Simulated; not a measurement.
# A low-energy model for VS2 (1H sheet): bands, U and J

Wanted: the parameters of a Hubbard-Kanamori model for VS2 (1H sheet).

Program: an electronic-structure code. Level of theory: non-magnetic PBE, then constrained RPA, plane waves, PAW. Results are calculated unless marked as measured.

## Step 1: Set-up

The cell holds 3 atoms: 1 V and 2 S. Cell: a = 3.167 Å, b = 3.167 Å, c = 30.002 Å, α = 90.0°, β = 90.0°, γ = 120.0°. Vacuum lies along c.

The structure was relaxed with PBE. The structure was generated from a model, not taken from a measurement. The runs that relaxed it are not among those shown. The program's search for lower electronic states was switched off, so nothing shows that the state found is the lowest. The default PAW set here is soft_2. Its files were made with PBE. The Coulomb interaction is cut off across the vacuum.

## Step 2: PBE bands and orbital weights

This step: DFT, PBE, plane waves, PAW.

input.yaml reads:

```yaml
crystal:
  lattice:
    - [-2.74232577, 1.58328252, 0.0]
    - [0.0, -3.16656505, 0.0]
    - [0.0, 0.0, 30.0017365]
  atoms:
    - { symbol: V, position: [0.0, 0.0, 0.3131624804] }
    - { symbol: S, position: [0.3333333333, 0.6666666667, 0.3625707687] }
    - { symbol: S, position: [0.3333333333, 0.6666666667, 0.2637541921] }
  periodic: [true, true, false]
kpoints:
  mp_grid: { grid: [12, 12, 1] }
  band_path:
    path:
      - [0.0, 0.0, 0.0]
      - [0.5, 0.0, 0.0]
      - [0.33333333, 0.33333333, 0.0]
      - [0.0, 0.0, 0.0]
    npoints: 10
hamiltonian:
  xc: pbe
scf:
  occupations: { method: gaussian, width: 0.08 }
  n_extra_bands: 19
  max_iter: 150
  lower_state_search: "off"
output:
  eigenvalues: true
  forces: true
  stress: true
  fatbands: true
  write_density: true
  write_potential: true
  elf: true
  volumetric_format: npy
```

Command:

```sh
$ dft run input.yaml --threads 4 --pin off --max-ram 14745MiB --backend cpu --events-out ev --progress --plain --runs-dir out
```

Numbers of over 12 decimals in the logs are rounded to 6 here.

What it wrote:

```text
scf.n_extra_bands = 19 over 13 filled bands (N_el = 25.0): the run solves 32 bands
Engine: dft, aarch64-unknown-linux-gnu
Pseudopotentials: kind: paw
Pseudopotential: V, paw, valence charge 13, recommended cutoff 420 eV (normal), V.paw
Pseudopotential: S, paw, valence charge 6, recommended cutoff 420 eV (normal), S.paw
Functional definition: PBE
  parameter kappa = 0.804
  parameter beta = 0.066725
  exchange = pbe_x(kappa = kappa, mu = beta*pi^2/3)
  correlation = pbe_c(beta = beta)
Crystal: 3 atoms, lattice volume = 260.528 Å³
Basis set: ecut = 420 eV, 4997 PW (Γ), exchange–correlation on 48×48×432 points (8 copies of the dense FFT grid, shifted against one another)
Bands: 32, of which v1, the nominal top of the filled ones, is band 13 counted from 1 (12 counted from 0)
Symmetry: 12 space group operations
Space group: P-6m2 (ITA 187), of the structure as read, at distance tolerance 6.4e-5 Å
k-points: 19 of 144 (time reversal used)
Non-local potential: V, projectors of the file, l = 0: 3, l = 1: 2, l = 2: 3, l = 3: 1
Non-local potential: S, projectors of the file, l = 0: 2, l = 1: 2, l = 2: 2
PAW form: soft (Blöchl's): semilocal exchange-correlation on the pseudo side does not see the compensation charge
PAW one-centre angular grid: V, 590 points (default); XC on 64 Gauss nodes
PAW one-centre angular grid: S, 110 points (default); XC on 64 Gauss nodes
Initial density: superposition of atomic densities (neutral atoms: chi_scale 0, normalization atom), corrected by the library's trained network
Initial wavefunctions: pseudopotential atomic-orbital guess
Functional: x = pbe(κ = 0.804, μ = 0.219515), c = pbe(β = 0.066725)
SCF iter   1: F=—  HF=-4719.143366 eV  |F-HF|=—  |Δ(HF+E_count)|=         —  Δρ=3.54e-3  dr2=3.65e-2  ethr=1.77e-3  ⟨swp⟩=11.6  Hψ=4906  notcnv=0  defer=121
preconditioner: auto → LDOS  [metal: Δε(μ)=0.052 eV  Ē_g=13.177 eV  σ=0.080 eV  W_gap=0.33  n_scr=16 (ndim 8)  ℏωp=9.5 eV  f_vac=0.769  D(μ)=3.04/eV (n_scr^D=12)  β→1.0]
SCF iter   2: F=—  HF=-4719.146962 eV  |F-HF|=—  |Δ(HF+E_count)|=   3.60e-3  Δρ=2.16e-3  dr2=1.02e-2  ethr=1.46e-4  ⟨swp⟩=3.4  Hψ=1184  notcnv=0  defer=284
SCF iter   3: F=—  HF=-4719.145836 eV  |F-HF|=—  |Δ(HF+E_count)|=   1.13e-3  Δρ=5.28e-4  dr2=7.24e-4  ethr=4.08e-5  ⟨swp⟩=3.6  Hψ=767  notcnv=0  defer=284
SCF iter   4: F=—  HF=-4719.145782 eV  |F-HF|=—  |Δ(HF+E_count)|=   5.36e-5  Δρ=1.08e-4  dr2=3.69e-5  ethr=2.90e-6  ⟨swp⟩=2.8  Hψ=594  notcnv=0  defer=284
SCF iter   5: F=—  HF=-4719.145819 eV  |F-HF|=—  |Δ(HF+E_count)|=   3.69e-5  Δρ=2.13e-5  dr2=5.27e-7  ethr=1.47e-7  ⟨swp⟩=2.7  Hψ=607  notcnv=0  defer=284
iter 6 met the thresholds in force, and the SCF goes on: an eigenvalue changes by 12.77 meV, over its tolerance of 10.00 meV (output.eigenvalues, Limitations)
SCF iter   6: F=-4719.145823 eV  HF=-4719.145822 eV  |F-HF|=8.51e-8  |Δ(HF+E_count)|=   3.04e-6  Δρ=4.87e-6  dr2=8.46e-8  ethr=4.00e-10  ⟨swp⟩=31.2  Hψ=8121  notcnv=0
SCF iter   7: F=-4719.145823 eV  HF=-4719.145823 eV  |F-HF|=2.61e-8  |Δ(HF+E_count)|=   1.24e-7  Δρ=1.31e-6  dr2=2.91e-9  ethr=3.39e-10  ⟨swp⟩=15.7  Hψ=4242  notcnv=0
SCF 1 converged in 7 iterations: F = -4719.145823 eV  dr2 = 2.91e-9
  greatest PAW one-centre occupation: 1.000 electrons in one spin orbital (limit 2), on the V atom at site 0 (counted from 0), in its partial waves of l = 0
NSCF: frozen V_eff on 31 k-points
WARN: The input density's exchange-correlation potential varies sharply where the density is thin. Do not read a vacuum level from v_tot or v_xc, or from such a field of the output density. On a cell that repeats whose density bears no net charge and no dipole along the vacuum's axis use v_es (v_loc + v_h of the components); under efield.dipole_correction with no amplitude use v_es + v_field, which holds any external [...]
SCF converged after 7 iterations
an eigenvalue changed by more than its tolerance at an iteration that met the thresholds in force, so the SCF went on 1 time: the last check found none over its tolerance
Free energy (F): -4719.145823 eV
Harris-Foulkes:  -4719.145823 eV  (|F-HF|=2.61e-8)
Internal energy: -4719.136285 eV  (E = F + TS)
E sigma→0 (E₀):  -4719.141054 eV
Entropy (-TS):   -0.009538 eV (-3.179 meV/atom)
Fermi energy:    -6.030169 eV
--- Per-component energies (eV) ---
  E_band       = -590.878515
  E_kinetic    = 550.084272
  E_local      = -41731.585597  (includes V_loc(G=0)·N_el)
  E_nonlocal   = 9.837461
  E_hartree    = 20563.738288
  E_xc         = -324.930992
  E_vxc        = -340.590086  (∫ρ·V_xc dr)
  E_paw        = -2312.339714  (= ΣΔE_a)
  E_vpaw       = -206.098676  (= ΣTr[D̂ρ^β])
  E_aug_tail   = 0.000268  (compensation charges beyond the density's cutoff)
  E_ewald      = 18526.059729
  E_smearing   = -0.009538  (= −TS)
  E_closure    = 0.000000  (closes the sum)
  Σ components = -4719.145823   (vs F -4719.145823, Δ=0.00e0)
--- Forces (eV/Å), atoms counted from 1 ---
  atom   1  V      0.00000000    -0.00000000    -0.00000000
  atom   2  S     -0.00000000     0.00000000     0.01326279
  atom   3  S     -0.00000000     0.00000000    -0.01326279
  max |Σ_I F_I| component: 6.94e-17 eV/Å
--- 2D stress c σ (N/m, compression-positive) ---
       -0.024015       0.000000       0.000000
       -0.000000      -0.024015      -0.000000
        0.000000       0.000000       0.000000
  P = ½ c Tr σ = -0.0240 N/m
--- Band table (eV; the first three rows and the last of 19) ---
  k-point 0: bands = [... 9 lower, -7.3948, -6.9147, -6.9147, -5.4361, -3.2993, -3.2993, -3.0477, -3.0477, ... 15 higher]
  k-point 1: bands = [... 9 lower, -7.6437, -7.0528, -6.8183, -5.4844, -3.4825, -3.3137, -3.1879, -3.1782, ... 15 higher]
  k-point 2: bands = [... 9 lower, -7.6414, -7.3846, -6.8408, -5.6820, -3.7427, -3.6651, -3.4928, -2.9371, ... 15 higher]
  k-point 18: bands = [... 9 lower, -9.2493, -8.9532, -7.3940, -5.5905, -4.6282, -3.3778, -3.3492, -2.1786, ... 15 higher]
  ° read free of the cell's end (the report's vacuum.weakly_bound_levels)
```

It took 11 s on 4 threads of Arm Neoverse V2, shared host; peak memory 0.62 GiB.

Reading the cycles: dr2 is the Hartree energy of the density residual (eV), the measure of convergence; HF is the Harris–Foulkes estimate of the energy, which meets the free energy F at convergence.

The electronic bands at the labelled points (eV, zero at the Fermi level):

```tsv
point	band 9	band 10	band 11	band 12	band 13	band 14	band 15	band 16
Γ	-1.84	-1.36	-0.88	-0.88	0.59	2.73	2.73	2.98
halfway	-2.85	-1.74	-1.38	-0.99	0.00	2.08	2.18	2.54
M	-3.51	-2.35	-1.24	-0.92	-0.23	1.69	2.04	3.50
halfway	-3.45	-2.68	-2.32	-1.26	0.15	1.67	2.26	3.00
K	-4.11	-3.22	-2.92	-1.36	0.44	1.40	2.65	2.68
halfway	-3.02	-2.35	-1.69	-0.77	-0.06	1.90	2.11	2.35
Γ	-1.84	-1.36	-0.88	-0.88	0.59	2.73	2.73	2.98
```

Of the projections kept (V 3d, S 3p), the largest for each band there; the rest of the weight can lie on other orbitals:

```tsv
point	band 9	band 10	band 11	band 12	band 13	band 14	band 15	band 16
Γ	V 3d 0.61	S 3p 0.99	V 3d 0.59	V 3d 0.59	V 3d 0.75	S 3p 0.60	S 3p 0.60	S 3p 0.61
M	S 3p 0.67	S 3p 0.51	S 3p 0.75	S 3p 0.89	V 3d 0.68	V 3d 0.91	V 3d 0.86	V 3d 0.54
K	S 3p 0.86	S 3p 0.71	S 3p 0.97	S 3p 0.64	V 3d 0.88	V 3d 0.88	V 3d 0.74	V 3d 0.59
Γ	V 3d 0.61	S 3p 0.99	V 3d 0.59	V 3d 0.59	V 3d 0.75	S 3p 0.60	S 3p 0.60	S 3p 0.61
```

ELF in the ca plane at fractional y = 0.667, with atoms of S within 0.2 Å of it. It is the smooth field of the valence electrons, not physical close to the nuclei.

Values, 5 rows by 16 columns, each cell a mean:
```
0.00 0.00 0.00 0.00 0.00 0.01 0.10 0.27 0.15 0.15 0.27 0.09 0.01 0.00 0.00 0.00
0.00 0.00 0.00 0.00 0.00 0.10 0.46 0.64 0.28 0.32 0.64 0.43 0.08 0.00 0.00 0.00
0.00 0.00 0.00 0.00 0.03 0.43 0.88 0.59 0.52 0.57 0.60 0.87 0.37 0.02 0.00 0.00
0.00 0.00 0.00 0.00 0.04 0.50 0.91 0.39 0.53 0.57 0.41 0.90 0.44 0.03 0.00 0.00
0.00 0.00 0.00 0.00 0.01 0.21 0.69 0.78 0.40 0.46 0.78 0.67 0.17 0.01 0.00 0.00
```
Columns run along c (16.0 Å, from fractional 0.02 to 0.56 of the cell), rows up along a (3.2 Å). Atoms in or near the plane, at fractional coordinates: S at (0.36, 0.33), S at (0.26, 0.33).

Electrostatic potential energy in the ca plane at fractional y = 0.667, with atoms of S within 0.2 Å of it. With pseudopotentials it is smooth inside the atoms' cores, unlike the true potential.

Values in eV, 5 rows by 16 columns, each cell a mean:
```
  0   0   0   0   0   0  -1  -4 -14 -12  -4  -1   0   0   0   0
  0   0   0   0   0   0  -3 -10 -10 -10 -10  -2   0   0   0   0
  0   0   0   0   0   0 -12 -37 -12 -15 -37  -9   0   0   0   0
  0   0   0   0   0   0 -15 -39 -15 -18 -39 -12   0   0   0   0
  0   0   0   0   0   0  -5 -20  -9 -10 -20  -4   0   0   0   0
```
Columns run along c (16.0 Å, from fractional 0.02 to 0.56 of the cell; values clipped at the 3rd and 97th percentile), rows up along a (3.2 Å). Atoms in or near the plane, at fractional coordinates: S at (0.36, 0.33), S at (0.26, 0.33).

## Step 3: Constrained RPA: V d, bands v1 to c4, 6×6×1 mesh, medium accuracy

Constrained RPA screens the interaction with every transition except those inside the target bands, which a later many-body model would treat itself.

This step: constrained RPA on PBE, plane waves, PAW.

input.yaml, the sections that differ from step 2:

```yaml
kpoints:
  mp_grid: { grid: [12, 12, 1] }
output:
  crpa:
    kmesh: [6, 6, 1]
    target_bands: [v1, c4]
    projections: [{ species: V, l: d, shell: 3 }]
  local_orbitals:
    kmesh: [12, 12, 1]
    orbitals: [{ species: V, l: d, shell: 3 }]
    window: { bands: [v1, c4] }
    seedname: lo
# crystal, hamiltonian, scf: as in step 2
```

What it wrote:

```text
[...]
Crystal: 3 atoms, lattice volume = 260.528 Å³
Basis set: ecut = 420 eV, 4997 PW (Γ)
Bands: 32, of which v1, the nominal top of the filled ones, is band 13 counted from 1 (12 counted from 0)
Symmetry: 12 space group operations
[...]
k-points: 19 of 144 (time reversal used)
[...]
SCF iter   1: F=—  HF=-4719.143476 eV  |F-HF|=—  |Δ(HF+E_count)|=         —  Δρ=3.54e-3  dr2=3.65e-2  ethr=1.77e-3  ⟨swp⟩=11.6  Hψ=4906  notcnv=0  defer=121
[...]
SCF iter   6: F=-4719.145892 eV  HF=-4719.145892 eV  |F-HF|=2.71e-8  |Δ(HF+E_count)|=   3.28e-6  Δρ=4.82e-6  dr2=8.56e-8  ethr=4.00e-10  ⟨swp⟩=20.1  Hψ=5847  notcnv=0
SCF 1 converged in 6 iterations: F = -4719.145892 eV  dr2 = 8.56e-8
[...]
NSCF: frozen V_eff on 22 k-points
[...]
cRPA screening: q 1/36
cRPA screening: q 2/36
cRPA screening: q 8/36 (q-point 3)
cRPA screening: q 14/36 (q-point 4)
cRPA screening: q 17/36 (q-point 8)
cRPA screening: q 23/36 (q-point 9)
cRPA screening: q 35/36 (q-point 15)
SCF converged after 6 iterations
Free energy (F): -4719.145892 eV
[...]
Internal energy: -4719.136353 eV  (E = F + TS)
E sigma→0 (E₀):  -4719.141122 eV
Entropy (-TS):   -0.009539 eV (-3.180 meV/atom)
Fermi energy:    -6.030270 eV
[...]
--- Band table (eV; the first three rows and the last of 19) ---
  k-point 0: bands = [... 9 lower, -7.3948, -6.9148, -6.9148, -5.4361, -3.2993, -3.2993, -3.0478, -3.0478, ... 15 higher]
  k-point 1: bands = [... 9 lower, -7.6437, -7.0528, -6.8183, -5.4845, -3.4826, -3.3138, -3.1880, -3.1783, ... 15 higher]
  k-point 2: bands = [... 9 lower, -7.6415, -7.3847, -6.8408, -5.6821, -3.7428, -3.6652, -3.4929, -2.9372, ... 15 higher]
  k-point 18: bands = [... 9 lower, -9.2494, -8.9532, -7.3941, -5.5907, -4.6283, -3.3780, -3.3493, -2.1787, ... 15 higher]
  the weakly bound empty levels are not read free of the cell's end (no_gap_told)
--- cRPA (band scheme, projected local orbitals): target bands 13..17 (1-based), 5 Wannier function(s), 6×6×1 mesh, 34 bands' worth read of 39 solved, ecut_chi 136.0 eV, v(q+G=0) probe_charge, pair densities all_electron ---
  χ-basis size per q: N_G = 855..981
  window electrons = 1.0000, filled by tetrahedron_uncorrected; constrained ε̄⁻¹(q = 0, 0) head = 0.553806; min gauge Gram eig = 0.3749
  Kanamori averages over each shell's own Wannier functions (sites counted from 0, functions from 1):
    Site 0, 3D, 5 of 5 d orbitals (Wannier functions 1, 2, 3, 4, 5; wannier90's mr 1, 2, 3, 4, 5):
      screened: U = 2.5218 eV, U' = 1.9517 eV, J = 0.2646 eV
      screened d-shell averages: U_bar = F0 = 2.0657 eV, J_bar = 0.3786 eV
      screened, to within: U = 5.4e-3 eV, U' = 5.4e-3 eV, J = 3.9e-4 eV
      screened d-shell averages, to within: U_bar = 4.7e-3 eV, J_bar = 5.7e-4 eV
      bare: V = 12.7129 eV, V' = 11.8132 eV, J = 0.3979 eV
      bare d-shell averages: V_bar = F0 = 11.9931 eV, J_bar = 0.5778 eV
  Hermiticity witness max|P − P†| over intra, direct and exchange elements: 1.78e-14 eV (screened), 5.33e-15 eV (bare)
  Reality witness max|Im| over intra, direct and exchange elements: 1.27e-9 eV (screened), 9.63e-17 eV (bare)
```

Wall time 1.7 min (4 threads); peak memory 1.6 GiB.

This step gave:

```
U                                                 : 2.522 eV
U prime (inter-orbital)                           : 1.952 eV
J                                                 : 0.2646 eV
bare V                                            : 12.71 eV
bare J                                            : 0.3979 eV
stated bound on U                                 : 0.005341 eV
U over bare V                                     : 0.1984
electrons in the window                           : 1.0000
head of the constrained inverse dielectric matrix : 0.5538
least eigenvalue of the projection's overlap      : 0.3749
target functions                                  : 5
bands in the sums                                 : 34
r.m.s. miss of the model bands                    : 0.002053 eV
width of the target bands                         : 4.152 eV
weight of the projected orbitals in the window    : 0.6435
```

On the V d shell, screening brings the on-site interaction from 12.7 eV down to U = 2.52 eV.

Kanamori averages over each shell's functions. Crpa shells, by row:

```tsv
site	element	shell	orbitals	U (eV)	U' (eV)	J (eV)	bare V (eV)	bare V' (eV)	bare J (eV)	bound on U (eV)
1	V	3D	5	2.522	1.952	0.2646	12.71	11.81	0.3979	0.005341
```

Density-density elements U_iijj, eV. U matrix, by row:

```tsv
orbital	V1 dz2	V1 dxz	V1 dyz	V1 dx2-y2	V1 dxy
V1 dz2	2.959	2.1	2.1	1.961	1.961
V1 dxz	2.1	2.335	1.822	1.868	1.877
V1 dyz	2.1	1.822	2.335	1.877	1.868
V1 dx2-y2	1.961	1.868	1.877	2.49	2.082
V1 dxy	1.961	1.877	1.868	2.082	2.49
```

Exchange elements U_ijji, eV. J matrix, by row:

```tsv
orbital	V1 dz2	V1 dxz	V1 dyz	V1 dx2-y2	V1 dxy
V1 dz2	-	0.214	0.214	0.367	0.367
V1 dxz	0.214	-	0.257	0.261	0.251
V1 dyz	0.214	0.257	-	0.251	0.261
V1 dx2-y2	0.367	0.261	0.251	-	0.204
V1 dxy	0.367	0.251	0.261	0.204	-
```

Projected local orbitals of the target window. Electronic bands along the path, in eV, zero at the Fermi level; # counts the bands kept:

```tsv
point	#1	#2	#3	#4
Γ	0.59	2.73	2.73	2.98
halfway	0.00	2.08	2.18	2.54
M	-0.23	1.69	2.04	3.50
halfway	0.15	1.67	2.26	3.00
K	0.44	1.40	2.65	2.68
halfway	-0.06	1.90	2.11	2.35
Γ	0.59	2.73	2.73	2.98
```

The same for Kohn-Sham, solved directly:

```tsv
point	#1	#2	#3	#4
Γ	0.59	2.73	2.73	2.98
M	-0.23	1.69	2.04	3.50
K	0.44	1.40	2.65	2.68
Γ	0.59	2.73	2.73	2.98
```

The first set of electronic bands as a text plot (rows in eV, shown from -0.3 to 2.9 only):

```
    2.8 | ****      **              **                       ***
    2.7 |*****                        ************         ******
    2.6 |   ****  **                  **   **     **       **
    2.4 |     ****                  **                   ****
    2.3 |                          *         **     *******
    2.2 |       ****            ***                 **
    2.0 |         **************               *****  ***
    1.9 |             **                       *******
    1.8 |               ****  *****          **
    1.6 |                   **     **
    1.5 |                            ***   **
    1.4 |                               ***
    1.2 |
    1.1 |
    1.0 |
    0.8 |
    0.7 |
    0.6 |*****                                               ****
    0.4 |     **                      *****                **
    0.3 |                            *     **            **
    0.2 |       **                 **        **       ***
    0.0 |         **            ***            ***
   -0.1 |                      *                  ****
   -0.2 |           ***********
         Γ                   M           K                      Γ
```

Onsite levels, by row:

```tsv
orbital	level less Fermi level (eV)
V1 dz2	1.086
V1 dxz	3.138
V1 dyz	3.138
V1 dx2-y2	1.549
V1 dxy	1.549
```

Largest distinct elements between sites. Hoppings, by row:

```tsv
from	to	cell	distance (Å)	t (eV)
V1 dz2	V1 dx2-y2	-1 0 0	3.167	0.3573
V1 dxy	V1 dz2	-1 0 0	3.167	-0.3551
V1 dx2-y2	V1 dxy	1 0 0	3.167	0.3141
V1 dz2	V1 dxy	0 -1 0	3.167	-0.2637
V1 dz2	V1 dx2-y2	0 1 0	3.167	-0.2578
V1 dxy	V1 dxy	0 -1 0	3.167	0.2468
V1 dx2-y2	V1 dxy	0 -1 0	3.167	-0.2238
V1 dyz	V1 dxz	2 2 0	6.333	0.2034
V1 dx2-y2	V1 dx2-y2	-1 -1 0	3.167	0.1947
V1 dyz	V1 dyz	0 2 0	6.333	0.1496
V1 dx2-y2	V1 dxy	-1 -1 0	3.167	0.1336
V1 dyz	V1 dyz	0 -1 0	3.167	-0.1294
```

(Part 1 of 2 ends here.)

[Paths, hosts, dates, memory and timing lines, banners, echoed tables and standing remarks are left out of the program output.]

[Logs are printed without paths, hosts, clocks, repeated set-up lines and the standing remarks that a program may print on its own settings, such as how far it seeks lower states.]

[Runs of the session that timed out or met a known fault of the program may be left out.]

[Hosts, paths, dates, database ids (printed as entryN), source tags and the programs' standing remarks are cut or masked in the printed files.]
